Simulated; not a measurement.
# K2Mg2SbAs: complex band structure

Wanted: the relaxed cell of K2Mg2SbAs, its band edges and its decay constants. It is built by putting Sb for part of the As in the KMgAs structure of space group P4/nmm, with the volume rescaled by atomic radii. The parent structure comes from the Materials Project.

Calculated with an electronic-structure code; LDA DFT, plane waves, PAW files, in the first sound run; inputs show where later runs differ.

The structure was built from a prototype and need not be the compound's stable phase.

### 1. The starting structure

Symmetry: P4mm, No. 99, tetragonal system. Conventional cell: a = 4.605 Å, b = 4.605 Å, c = 7.823 Å, α = 90.00°, β = 90.00°, γ = 90.00°. K has 4 As at 3.51 Å and 1 Sb at 3.53 Å and 4 Mg at 3.62 Å nearest. Nearest to K lie 4 Sb at 3.51 Å and 1 As at 3.53 Å and 4 Mg at 3.62 Å. Nearest to Mg lie 2 Sb at 2.74 Å and 2 As at 2.74 Å and 4 Mg at 3.26 Å and 4 K at 3.62 Å. Sb has 4 Mg at 2.74 Å and 5 K at 3.51 to 3.53 Å nearest. As has 4 Mg at 2.74 Å and 5 K at 3.51 to 3.53 Å nearest. It derives from KMgAs. Sb for part of the As in the KMgAs structure of space group P4/nmm. Farther neighbours are not listed.

Coordinates:

```cif
data_structure
_symmetry_space_group_name_H-M 'P4mm'
_symmetry_Int_Tables_number 99
_cell_length_a 4.6051
_cell_length_b 4.6051
_cell_length_c 7.8226
_cell_angle_alpha 90.000
_cell_angle_beta 90.000
_cell_angle_gamma 90.000
_cell_volume 165.89
loop_
_atom_site_label
_atom_site_type_symbol
_atom_site_symmetry_multiplicity
_atom_site_Wyckoff_symbol
_atom_site_fract_x
_atom_site_fract_y
_atom_site_fract_z
_atom_site_occupancy
K1 K 1 a 0.00000 0.00000 0.35721 1
K2 K 1 b 0.50000 0.50000 0.64279 1
Mg1 Mg 2 c 0.00000 0.50000 0.00000 1
Sb1 Sb 1 a 0.00000 0.00000 0.80898 1
As1 As 1 b 0.50000 0.50000 0.19102 1
```

### 2. Relaxing the new crystal

The substituted atoms don't fit the parent's cell, so cell and atoms relax together. A small smearing keeps the run stable in case the gap closes on the way.

input.yaml reads:

```yaml
crystal:
  lattice:
    - [4.6050666566, 0.0, 0.0]
    - [0.0, 4.6050666566, 0.0]
    - [0.0, 0.0, 7.8226371299]
  atoms:
    - { symbol: K, position: [0.0, 0.5, 0.35720564] }
    - { symbol: K, position: [0.5, 0.0, 0.64279436] }
    - { symbol: Mg, position: [0.0, 0.0, 0.0] }
    - { symbol: Mg, position: [0.5, 0.5, 0.0] }
    - { symbol: Sb, position: [0.0, 0.5, 0.80898436] }
    - { symbol: As, position: [0.5, 0.0, 0.19101564] }
kpoints:
  mp_grid: { grid: [6, 6, 4] }
scf:
  occupations: { method: gaussian, width: 0.03 }
hamiltonian:
  xc: lda
output:
  forces: true
  stress: true
relax:
  f_tol: 0.02
  max_steps: 60
  cell: {}
```

Run with:

```sh
$ dft run input.yaml --threads 2 --pin off --max-ram 4096MiB --backend cpu --events-out ev --progress --plain --runs-dir out
```

Numbers of over 12 decimals in the logs are rounded to 6 here.

The program printed:

```text
Engine: dft, aarch64-unknown-linux-gnu
Pseudopotentials: kind: paw
Pseudopotential: K, paw, valence charge 9, recommended cutoff 420 eV (normal), K.paw
Pseudopotential: Mg, paw, valence charge 10, recommended cutoff 420 eV (normal), Mg.paw
Pseudopotential: Sb, paw, valence charge 15, recommended cutoff 420 eV (normal), Sb.paw
Pseudopotential: As, paw, valence charge 15, recommended cutoff 420 eV (normal), As.paw
Functional definition: SPW92
  exchange = slater_x
  correlation = pw_c
Crystal: 6 atoms, lattice volume = 165.892 Å³
Basis set: ecut = 420 eV, 3251 PW (Γ)
Bands: 41, of which v1, the nominal top of the filled ones, is band 34 counted from 1 (33 counted from 0)
Symmetry: 8 space group operations
Space group: P4mm (ITA 99), of the structure as read, at distance tolerance 5.5e-5 Å
k-points: 30 of 144 (time reversal used)
Non-local potential: K, projectors of the file, l = 0: 3, l = 1: 2, l = 2: 2
Non-local potential: Mg, projectors of the file, l = 0: 3, l = 1: 2, l = 2: 1
Non-local potential: Sb, projectors of the file, l = 0: 2, l = 1: 2, l = 2: 2, l = 3: 2
Non-local potential: As, projectors of the file, l = 0: 2, l = 1: 2, l = 2: 3, l = 3: 1
PAW form: soft (Blöchl's): semilocal exchange-correlation on the pseudo side does not see the compensation charge
PAW frozen core: K, regenerated for the run's functional, and the local potential with it (the file was generated under x = pbe(κ = 0.804, μ = 0.219515), c = pbe(β = 0.066725))
PAW frozen core: Mg, regenerated for the run's functional, and the local potential with it (the file was generated under x = pbe(κ = 0.804, μ = 0.219515), c = pbe(β = 0.066725))
PAW frozen core: Sb, regenerated for the run's functional, and the local potential with it (the file was generated under x = pbe(κ = 0.804, μ = 0.219515), c = pbe(β = 0.066725))
PAW frozen core: As, regenerated for the run's functional, and the local potential with it (the file was generated under x = pbe(κ = 0.804, μ = 0.219515), c = pbe(β = 0.066725))
PAW one-centre angular grid: K, 110 points (default); XC on 64 Gauss nodes
PAW one-centre angular grid: Mg, 110 points (default); XC on 64 Gauss nodes
PAW one-centre angular grid: Sb, 590 points (default); XC on 64 Gauss nodes
PAW one-centre angular grid: As, 590 points (default); XC on 64 Gauss nodes
Initial density: superposition of atomic densities (neutral atoms: chi_scale 0, normalization atom), corrected by the library's trained network
Initial wavefunctions: pseudopotential atomic-orbital guess
Functional: x = slater, c = lda
SCF iter   1: F=—  HF=-17909.138025 eV  |F-HF|=—  |Δ(HF+E_count)|=         —  Δρ=5.97e-3  dr2=2.61e-2  ethr=1.77e-3  ⟨swp⟩=9.0  Hψ=5329  notcnv=0
preconditioner: auto → Resta (q_TF=auto, 2.351 Å⁻¹)  ε∞=2.7  [insulator: Δε(μ)=1.253 eV  Ē_g=11.540 eV  σ=0.030 eV  W_gap=1.00  n_scr=36 (ndim 8)  ℏωp=15.3 eV  f_vac=0.074  D(μ)=0.00/eV (n_scr^D=0)  ε∞_Penn≈2.7]
SCF iter   2: F=—  HF=-17909.126285 eV  |F-HF|=—  |Δ(HF+E_count)|=   1.17e-2  Δρ=2.77e-3  dr2=6.66e-3  ethr=3.84e-5  ⟨swp⟩=2.1  Hψ=2642  notcnv=0  defer=60
SCF iter   3: F=—  HF=-17909.124859 eV  |F-HF|=—  |Δ(HF+E_count)|=   1.43e-3  Δρ=6.40e-4  dr2=7.45e-4  ethr=9.79e-6  ⟨swp⟩=2.7  Hψ=2265  notcnv=0  defer=60
SCF iter   4: F=—  HF=-17909.124780 eV  |F-HF|=—  |Δ(HF+E_count)|=   7.90e-5  Δρ=1.72e-4  dr2=6.08e-5  ethr=1.10e-6  ⟨swp⟩=2.3  Hψ=1510  notcnv=0  defer=60
SCF iter   5: F=—  HF=-17909.124781 eV  |F-HF|=—  |Δ(HF+E_count)|=   8.39e-7  Δρ=4.59e-5  dr2=4.06e-6  ethr=8.95e-8  ⟨swp⟩=2.0  Hψ=1950  notcnv=0  defer=60
SCF iter   6: F=—  HF=-17909.124782 eV  |F-HF|=—  |Δ(HF+E_count)|=   8.53e-7  Δρ=1.80e-5  dr2=7.14e-7  ethr=5.97e-9  ⟨swp⟩=2.0  Hψ=1950  notcnv=0  defer=60
SCF iter   7: F=-17909.124782 eV  HF=-17909.124782 eV  |F-HF|=2.08e-8  |Δ(HF+E_count)|=   6.13e-8  Δρ=4.70e-6  dr2=5.05e-8  ethr=1.47e-10  ⟨swp⟩=3.6  Hψ=5145  notcnv=0
SCF 1 converged in 7 iterations: F = -17909.124782 eV  dr2 = 5.05e-8
  greatest PAW one-centre occupation: 1.000 electrons in one spin orbital (limit 2), on the Mg atom at site 3 (counted from 0), in its partial waves of l = 1
relax step   1: F+E_penalty+E_count = -17909.12478184 eV  Δ(F+E_penalty+E_count) = +0.000e0 eV  max|allowed force component| = 1.033e0 eV/Å  Δτ_max = 0.0000 Å  P = +0.442 GPa  Ω = 165.892 Å³  (7 SCF iters, dr2 threshold 1.00e-7 eV, accepted)
Crystal: 6 atoms, lattice volume = 166.268 Å³
Initial density: handed on by an earlier stage of this run
Initial wavefunctions: those handed on with the density
iter 1 solved again at ethr=8.64e-5 eV; its pass at ethr=3.10e-3 eV (dr2=5.88e-2 eV) is discarded
SCF iter   1: F=—  HF=-17909.216906 eV  |F-HF|=—  |Δ(HF+E_count)|=         —  Δρ=6.30e-3  dr2=6.06e-2  ethr=8.64e-5  ⟨swp⟩=2.2  Hψ=5889  notcnv=0
preconditioner: auto → Resta (q_TF=auto, 2.351 Å⁻¹)  ε∞=2.8  [insulator: Δε(μ)=0.943 eV  Ē_g=11.461 eV  σ=0.030 eV  W_gap=1.00  n_scr=36 (ndim 8)  ℏωp=15.2 eV  f_vac=0.061  D(μ)=0.00/eV (n_scr^D=0)  ε∞_Penn≈2.8]
SCF iter   2: F=—  HF=-17909.199023 eV  |F-HF|=—  |Δ(HF+E_count)|=   1.79e-2  Δρ=2.94e-3  dr2=1.28e-2  ethr=8.64e-5  ⟨swp⟩=2.8  Hψ=2052  notcnv=0
SCF iter   3: F=—  HF=-17909.195227 eV  |F-HF|=—  |Δ(HF+E_count)|=   3.80e-3  Δρ=5.78e-4  dr2=8.48e-4  ethr=1.88e-5  ⟨swp⟩=2.6  Hψ=2030  notcnv=0
SCF iter   4: F=—  HF=-17909.195081 eV  |F-HF|=—  |Δ(HF+E_count)|=   1.46e-4  Δρ=1.55e-4  dr2=6.20e-5  ethr=1.25e-6  ⟨swp⟩=2.0  Hψ=1805  notcnv=0
SCF iter   5: F=—  HF=-17909.195081 eV  |F-HF|=—  |Δ(HF+E_count)|=   5.07e-8  Δρ=4.08e-5  dr2=3.82e-6  ethr=9.12e-8  ⟨swp⟩=2.0  Hψ=2010  notcnv=0
SCF iter   6: F=-17909.195080 eV  HF=-17909.195081 eV  |F-HF|=5.14e-7  |Δ(HF+E_count)|=   3.21e-7  Δρ=1.29e-5  dr2=3.94e-7  ethr=8.82e-10  ⟨swp⟩=5.0  Hψ=4620  notcnv=0
SCF 2 converged in 6 iterations: F = -17909.195080 eV  dr2 = 3.94e-7
relax step   2: F+E_penalty+E_count = -17909.19508010 eV  Δ(F+E_penalty+E_count) = -7.030e-2 eV  max|allowed force component| = 6.825e-1 eV/Å  Δτ_max = 0.1876 Å  P = -0.670 GPa  Ω = 166.268 Å³  energy of the carried Pulay correction = -3.019e-5 eV  (6 SCF iters, dr2 threshold 6.00e-7 eV, accepted)
Crystal: 6 atoms, lattice volume = 165.270 Å³
Basis set: ecut = 420 eV, 3235 PW (Γ)
iter 1 solved again at ethr=1.42e-5 eV; its pass at ethr=3.10e-3 eV (dr2=9.63e-3 eV) is discarded
SCF iter   1: F=—  HF=-17909.243557 eV  |F-HF|=—  |Δ(HF+E_count)|=         —  Δρ=2.30e-3  dr2=9.98e-3  ethr=1.42e-5  ⟨swp⟩=2.2  Hψ=5756  notcnv=0
preconditioner: auto → Resta (q_TF=auto, 2.353 Å⁻¹)  ε∞=2.8  [insulator: Δε(μ)=1.075 eV  Ē_g=11.503 eV  σ=0.030 eV  W_gap=1.00  n_scr=36 (ndim 8)  ℏωp=15.3 eV  f_vac=0.062  D(μ)=0.00/eV (n_scr^D=0)  ε∞_Penn≈2.8]
SCF iter   2: F=—  HF=-17909.240739 eV  |F-HF|=—  |Δ(HF+E_count)|=   2.82e-3  Δρ=1.13e-3  dr2=2.02e-3  ethr=1.42e-5  ⟨swp⟩=2.0  Hψ=1917  notcnv=0
SCF iter   3: F=—  HF=-17909.240095 eV  |F-HF|=—  |Δ(HF+E_count)|=   6.45e-4  Δρ=1.95e-4  dr2=9.82e-5  ethr=2.97e-6  ⟨swp⟩=2.2  Hψ=1802  notcnv=0
SCF iter   4: F=—  HF=-17909.240071 eV  |F-HF|=—  |Δ(HF+E_count)|=   2.39e-5  Δρ=5.53e-5  dr2=7.49e-6  ethr=1.44e-7  ⟨swp⟩=2.0  Hψ=2010  notcnv=0
SCF iter   5: F=—  HF=-17909.240069 eV  |F-HF|=—  |Δ(HF+E_count)|=   1.46e-6  Δρ=2.07e-5  dr2=9.84e-7  ethr=1.10e-8  ⟨swp⟩=2.0  Hψ=2009  notcnv=0
SCF iter   6: F=-17909.240069 eV  HF=-17909.240069 eV  |F-HF|=2.93e-8  |Δ(HF+E_count)|=   3.08e-7  Δρ=7.74e-6  dr2=1.29e-7  ethr=8.82e-10  ⟨swp⟩=4.8  Hψ=4557  notcnv=0
SCF 3 converged in 6 iterations: F = -17909.240069 eV  dr2 = 1.29e-7
relax step   3: F+E_penalty+E_count = -17909.24006899 eV  Δ(F+E_penalty+E_count) = -4.499e-2 eV  max|allowed force component| = 5.609e-2 eV/Å  Δτ_max = 0.0743 Å  P = -0.189 GPa  Ω = 165.270 Å³  energy of the carried Pulay correction = +5.004e-5 eV  (6 SCF iters, dr2 threshold 6.00e-7 eV, accepted)
[...]
relax step   4: F+E_penalty+E_count = -17909.24139265 eV  Δ(F+E_penalty+E_count) = -1.324e-3 eV  max|allowed force component| = 1.670e-2 eV/Å  Δτ_max = 0.0075 Å  P = -0.025 GPa  Ω = 164.507 Å³  energy of the carried Pulay correction = +1.116e-4 eV  (5 SCF iters, dr2 threshold 1.97e-7 eV, accepted)
Initial wavefunctions: pseudopotential atomic-orbital guess (no wavefunctions were taken with the density)
iter 1 solved again at ethr=5.56e-7 eV; its pass at ethr=3.10e-3 eV (dr2=3.78e-4 eV) is discarded
SCF iter   1: F=—  HF=-17909.241290 eV  |F-HF|=—  |Δ(HF+E_count)|=         —  Δρ=7.36e-6  dr2=4.77e-8  ethr=5.56e-7  ⟨swp⟩=3.0  Hψ=8408  notcnv=0
eigensolver tolerance schedule: the retry pair's looser diagonalisation over-reported the residual by 7936.93 of it (diagonalisation noise at an unbounded share of the residual, at the tolerance the schedule requests for it); recorded, not acted on — ethr = c·dr2/N_el stays at c = 1.0e-1
preconditioner: auto → Resta (q_TF=auto, 2.355 Å⁻¹)  ε∞=2.8  [insulator: Δε(μ)=1.109 eV  Ē_g=11.517 eV  σ=0.030 eV  W_gap=1.00  n_scr=36 (ndim 8)  ℏωp=15.3 eV  f_vac=0.062  D(μ)=0.00/eV (n_scr^D=0)  ε∞_Penn≈2.8]
SCF iter   2: F=—  HF=-17909.241284 eV  |F-HF|=—  |Δ(HF+E_count)|=   5.72e-6  Δρ=4.02e-6  dr2=1.64e-8  ethr=7.01e-11  ⟨swp⟩=3.0  Hψ=3005  notcnv=0
SCF iter   3: F=—  HF=-17909.241284 eV  |F-HF|=—  |Δ(HF+E_count)|=   2.03e-9  Δρ=2.05e-6  dr2=5.55e-9  ethr=2.41e-11  ⟨swp⟩=1.3  Hψ=1290  notcnv=0
SCF iter   4: F=—  HF=-17909.241284 eV  |F-HF|=—  |Δ(HF+E_count)|=   1.64e-9  Δρ=3.00e-7  dr2=2.13e-10  ethr=8.16e-12  ⟨swp⟩=2.0  Hψ=1441  notcnv=0
SCF iter   5: F=-17909.241284 eV  HF=-17909.241284 eV  |F-HF|=7.28e-12  |Δ(HF+E_count)|=  4.00e-11  Δρ=1.01e-7  dr2=2.53e-11  ethr=1.00e-12  ⟨swp⟩=5.0  Hψ=4759  notcnv=0
SCF 5 converged in 5 iterations: F = -17909.241284 eV  dr2 = 2.53e-11
relax step   5: F+E_penalty+E_count = -17909.24128441 eV  Δ(F+E_penalty+E_count) = +1.082e-4 eV  max|allowed force component| = 1.673e-2 eV/Å  Δτ_max = 0.0000 Å  P = -0.025 GPa  Ω = 164.507 Å³  stress off target by 3.83e-2 GPa  SCF on the basis re-selected at this cell (its energy is not comparable with the rows above)  (5 SCF iters)
basis re-selected at this cell: Δ(F+E_penalty+E_count) = +1.082e-4 eV, ΔP = -0.000 GPa vs the last step (what re-selecting the basis moved, of the pressure what is left beyond the Pulay correction that the steps carried, after the strain that the cell walked since its last selection, with what the two solves' SCF thresholds leave and, on support functions, any second-order correction that the steps lacked; it is no m [...]
SCF converged after 5 iterations
Free energy (F): -17909.241284 eV
Harris-Foulkes:  -17909.241284 eV  (|F-HF|=7.28e-12)
Internal energy: -17909.241284 eV  (E = F + TS)
E sigma→0 (E₀):  -17909.241284 eV
Fermi energy:    6.567500 eV
--- Per-component energies (eV) ---
  E_band       = -1355.139177
  E_kinetic    = 975.904363
  E_local      = -8841.411794  (includes V_loc(G=0)·N_el)
  E_nonlocal   = -73.955438
  E_hartree    = 3778.148263
  E_xc         = -542.339141
  E_vxc        = -581.490661  (∫ρ·V_xc dr)
  E_paw        = -8210.204613  (= ΣΔE_a)
  E_vpaw       = -390.482138  (= ΣTr[D̂ρ^β])
  E_aug_tail   = 0.000003  (compensation charges beyond the density's cutoff)
  E_ewald      = -4998.832940
  E_core_change = 3.450012  (= ΣΔE_core)
  E_smearing   = -0.000000  (= −TS)
  E_closure    = 0.000000  (closes the sum)
  Σ components = -17909.241284   (vs F -17909.241284, Δ=0.00e0)
--- Forces (eV/Å), atoms counted from 1 ---
  atom   1  K      0.00000000    -0.00000000    -0.01656274
  atom   2  K     -0.00000000     0.00000000    -0.01672913
  atom   3  Mg     0.00000000    -0.00000000     0.01158905
  atom   4  Mg    -0.00000000     0.00000000     0.01158905
  atom   5  Sb     0.00000000     0.00000000     0.00072052
  atom   6  As     0.00000000    -0.00000000     0.00939142
  max |Σ_I F_I| component: 1.83e-6 eV/Å
--- Stress (GPa, compression-positive) ---
       -0.038321       0.000000      -0.000000
        0.000000      -0.038321       0.000000
       -0.000000       0.000000       0.001082
  P = ⅓ Tr σ = -0.0252 GPa (-0.252 kbar)
--- Relaxed structure (4 steps of the walk, 4 accepted, 1 SCFs on fresh bases) ---
  F+E_penalty+E_count = -17909.24128441 eV   max|allowed force component| = 1.673e-2 eV/Å   (the final SCF, on the basis selected at the relaxed cell)
  cell:  # Å, volume = 164.5074 Å³
    - [4.586515, 0.0, 0]
    - [0.0, 4.586515, 0.0]
    - [0, 0.0, 7.820234]
  atoms:
    - { symbol: K, position: [0, 0.5, 0.350368] }
    - { symbol: K, position: [0.5, 0.0, 0.639619] }
    - { symbol: Mg, position: [0, 0.0, 0.0096524] }
    - { symbol: Mg, position: [0.5, 0.5, 0.0096524] }
    - { symbol: Sb, position: [0, 0.5, 0.795227] }
    - { symbol: As, position: [0.5, 0.0, 0.195482] }
```

The job ended after 31 s (2 threads of Arm Neoverse V2, shared host; peak memory 0.48 GiB).

Relaxation path:

```csv
step,energy less that of the first step (eV),largest force component (eV/Å),pressure (GPa),volume (Å³)
1,0.0000,1.0334,0.44,165.89
2,-0.0703,0.6825,-0.67,166.27
3,-0.1153,0.0561,-0.19,165.27
4,-0.1166,0.0167,-0.02,164.51
5*,-0.1165,0.0167,-0.03,164.51
```

Relaxation steps marked * repeat the geometry before them on a plane-wave basis chosen anew for their cell, so energy and pressure can jump there.

The run keeps the 8 symmetry operations that it works with, so distortions that break them were not tested.

```csv
"conventional cell, symmetrised",before,after,change
a (Å),4.605,4.587,-0.4 %
b (Å),4.605,4.587,-0.4 %
c (Å),7.823,7.820,-0.0 %
volume (Å³/atom),27.65,27.42,-0.8 %
```

The atoms that moved most (Å, as changes of fractional coordinates times the final cell):

```csv
atom,dx,dy,dz,length
Sb5,0.000,0.000,-0.108,0.108
Mg4,0.000,0.000,0.075,0.075
Mg3,0.000,0.000,0.075,0.075
K1,0.000,0.000,-0.053,0.053
As6,0.000,0.000,0.035,0.035
K2,0.000,0.000,-0.025,0.025
```

This step gave:

| Item | Value |
| --- | --- |
| free energy | -17909.2413 eV |
| Fermi energy | 6.567 eV |
| pressure | -0.02519 GPa |

The largest force component on a free atom ends at 0.017 eV/Å.

### 3. The bulk crystal and its band edges

The energy window and the wavevectors of the next steps follow from the band edges, so these are searched first, off the mesh as well.

input.yaml reads:

```yaml
crystal:
  lattice:
    - [4.5865153941, 0.0, 0.0]
    - [0.0, 4.5865153941, 0.0]
    - [0.0, 0.0, 7.8202340887]
  atoms:
    - { symbol: K, position: [0.0, 0.5, 0.3503675637] }
    - { symbol: K, position: [0.5, 0.0, 0.639618722] }
    - { symbol: Mg, position: [0.0, 0.0, 0.0096523985] }
    - { symbol: Mg, position: [0.5, 0.5, 0.0096523985] }
    - { symbol: Sb, position: [0.0, 0.5, 0.7952271902] }
    - { symbol: As, position: [0.5, 0.0, 0.195481727] }
kpoints:
  mp_grid: { grid: [6, 6, 4] }
  band_path: { path: [VBM, CBM], npoints: 30 }
scf:
  occupations: { method: fixed }
hamiltonian:
  xc: lda
output:
  eigenvalues: true
  write_potential: true
  write_density: true
  volumetric_format: npy
```

The program printed:

```text
[...]
Crystal: 6 atoms, lattice volume = 164.507 Å³
Basis set: ecut = 420 eV, 3235 PW (Γ)
Bands: 41, of which v1, the nominal top of the filled ones, is band 34 counted from 1 (33 counted from 0)
Symmetry: 8 space group operations
[...]
k-points: 30 of 144 (time reversal used)
[...]
SCF iter   1: F=—  HF=-17909.255258 eV  |F-HF|=—  |Δ(HF+E_count)|=         —  Δρ=6.00e-3  dr2=2.79e-2  ethr=1.77e-3  ⟨swp⟩=5.0  Hψ=3992  notcnv=0  defer=138
[...]
SCF iter   7: F=-17909.241284 eV  HF=-17909.241284 eV  |F-HF|=2.62e-8  |Δ(HF+E_count)|=   2.70e-8  Δρ=4.58e-6  dr2=4.74e-8  ethr=1.47e-10  ⟨swp⟩=11.6  Hψ=6063  notcnv=0
SCF 1 converged in 7 iterations: F = -17909.241284 eV  dr2 = 4.74e-8
[...]
NSCF: frozen V_eff on 40 k-points
[...]
SCF converged after 7 iterations
Free energy (F): -17909.241284 eV
[...]
Internal energy: -17909.241284 eV  (E = F + TS)
E sigma→0 (E₀):  -17909.241284 eV
Fermi energy:    6.012572 eV
[...]
--- Band table (eV; the first three rows and the last of 30) ---
  k-point 0: bands = [... 30 lower, 4.6096, 5.4226, 5.9757, 5.9757, 7.1220, 7.5348, 7.9276, 9.2948, ... 3 higher]
  k-point 1: bands = [... 30 lower, 4.5941, 4.9348, 5.9944, 5.9944, 7.6513, 7.6829, 8.3243, 8.8302, ... 3 higher]
  k-point 2: bands = [... 30 lower, 4.5791, 4.5791, 6.0126, 6.0126, 7.8503, 8.1100, 8.4137, 9.0423, ... 3 higher]
  k-point 29: bands = [... 30 lower, 4.2229, 4.3115, 4.4400, 4.4400, 8.9876, 9.0083, 9.2429, 9.2429, ... 3 higher]
```

Wall time 37 s (2 threads); peak memory 0.46 GiB.

This step gave:

| Quantity | Value |
| --- | --- |
| Fermi energy | 6.013 eV |
| gap on the k-mesh | 1.109 eV |
| gap on path | 1.109 eV, by band count; negative where bands overlap |
| direct gap on path | 1.146 eV |
| edge places on path | 0, 0.4017 1/A along the path |

The electronic bands at the labelled points (eV, zero at the Fermi level (highest filled level under fixed occupations); v1 is the highest filled band, c1 the lowest empty one):

```csv
point,v4,v3,v2,v1,c1,c2,c3,c4
VBM,-1.43,-1.43,0.00,0.00,1.84,2.10,2.40,3.03
halfway,-1.42,-1.08,-0.02,-0.02,1.64,1.67,2.31,2.82
CBM,-1.40,-0.59,-0.04,-0.04,1.11,1.52,1.92,3.28
```

The searched edges give 1.11 eV, as on the mesh.

[end of part 1 of 3]

[Logs are printed without paths, hosts, clocks, repeated set-up lines and the standing remarks that a program may print on its own settings, such as how far it seeks lower states.]

[Hosts, paths, dates, database ids (printed as entryN), source tags and the programs' standing remarks are cut or masked in the printed files.]
